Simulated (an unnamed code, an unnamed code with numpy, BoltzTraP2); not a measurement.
## KLuO2 (invented, CuAu-ordered zincblende type): electron mobility, acoustic against temperature, fitted and tested on a withheld row

System: KLuO2 (invented, CuAu-ordered zincblende type), 1 K, 1 Lu and 2 O in the cell, space group P-4m2. Cell as run: a = 3.486, b = 3.486, c = 6.002 Å, angles 90.0, 90.0, 90.0°, 4 atoms. From the study “What limits the mobility in KLuO2 (invented, CuAu-ordered zincblende type)”.

Method: DFT LDA, scalar-relativistic, plane waves, PAW (unnamed code). Settings shared by all rows: cutoff 420 eV. The relaxation-time mobilities include in-scattering, computed again from the inputs after a first pass without it. The continuum model cannot tell whether a carrier traps itself on a few atoms, as holes do in many halides and oxides. Two models stand side by side: the polaron model dresses the carrier and counts polar modes alone, while the relaxation-time model keeps the bare mass and adds acoustic and impurity scattering, so their mobilities need not agree. Hellwarth's formula also reads low where kT is well under the phonon energy, by about 3kT/2ħω. These are closed-form models on parabolic, isotropic bands, good for trends.

Models at n = N_ionised = 1e16 cm^-3; no intervalley or optical deformation scattering.

Computed values, one withheld:

| temperature (K) | electron mobility, acoustic (cm²/Vs) |
| --- | --- |
| 100 | 102000 |
| 150 | 55700 |
| 200 | 36200 |
| 300 | 19700 |
| 400 | 12800 |
| 500 | ? |
| 700 | 5530 |

**Question.** What electron mobility, acoustic should the row at temperature = 500 K hold? Fit a suitable law to the other rows.

**Law.** Phonon-limited mobilities often follow a power of the temperature over a limited range, a straight line of ln μ against ln T. Only rows from 200 K up are used. In symbols, ln μ = c0 + c1 ln T, with electron mobility, acoustic in cm²/Vs.

**Fit.** Least squares on 4 rows: the means are 5.88617 for ln T and 9.61508 for ln μ; the sums about the means are Sxx = 0.832076 and Sxy = -1.24787. So c1 = Sxy/Sxx = -1.4997 and c0 = 9.61508 − c1 × 5.88617 = 18.443.

| temperature (K) | ln T | ln μ | computed | fit | computed − fit |
| --- | --- | --- | --- | --- | --- |
| 200 | 5.2983 | 10.4968 | 36200 | 36211.8 | -11.8 |
| 300 | 5.7038 | 9.8884 | 19700 | 19712.6 | -12.6 |
| 400 | 5.9915 | 9.4572 | 12800 | 12804.4 | -4.4 |
| 700 | 6.5511 | 8.6179 | 5530 | 5532.1 | -2.1 |

The exponent is c1 = -1.5, so μ goes as T^-1.5 over this range. This recovers the T^(−3/2) law that the deformation-potential formula has built in.

**Prediction.** At temperature = 500 K, ln T = 6.2146, the fit gives ln μ = 9.1230, so the law predicts 9163.3 cm²/Vs. The computed value is 9150 cm²/Vs, 13.3 below the prediction (0.1 % of it). The row lies between fitted rows, so this is an interpolation.

Measured cost of this study's runs, whether or not they are used above (LDA, KLuO2, 4 atoms), all on 2 threads of AMD EPYC 9R45 (Zen 5), shared host:

| program | run | k-mesh | cutoff | dense mesh | runs | wall time |
| --- | --- | --- | --- | --- | --- | --- |
| unnamed code | SCF | 4×4×4 | 420 eV | – | 1 | 2.4 s |
| unnamed code | cell relaxation | 6×6×4 | 420 eV | – | 1 | 45 s |
| unnamed code | cell relaxation | 8×8×4 | 420 eV | – | 2 | 17 to 19 s each |
| unnamed code | SCF | 8×8×4 | 420 eV | – | 1 | 11 s |
| unnamed code | SCF, dense-mesh levels and bands, from a saved state | 8×8×4 | 420 eV | 16×16×10 | 1 | 20 s |
| unnamed code | SCF and states at listed k-points, from a saved state | 8×8×4 | 420 eV | – | 1 | 12 s |
| BoltzTraP2 | BoltzTraP2 interpolation and integration | – | – | 16×16×10 | 1 | 7.3 s |
| unnamed code | relaxation of atoms and states at listed k-points | 6×6×4 | 420 eV | – | 6 | 8.1 to 20 s each |
| unnamed code | DFPT phonons | 8×8×4 | 420 eV | – | 1 | 1.8 min |

[Hosts, paths, dates, database ids (printed as entryN), source tags and the programs' standing remarks are cut or masked in the printed files.]
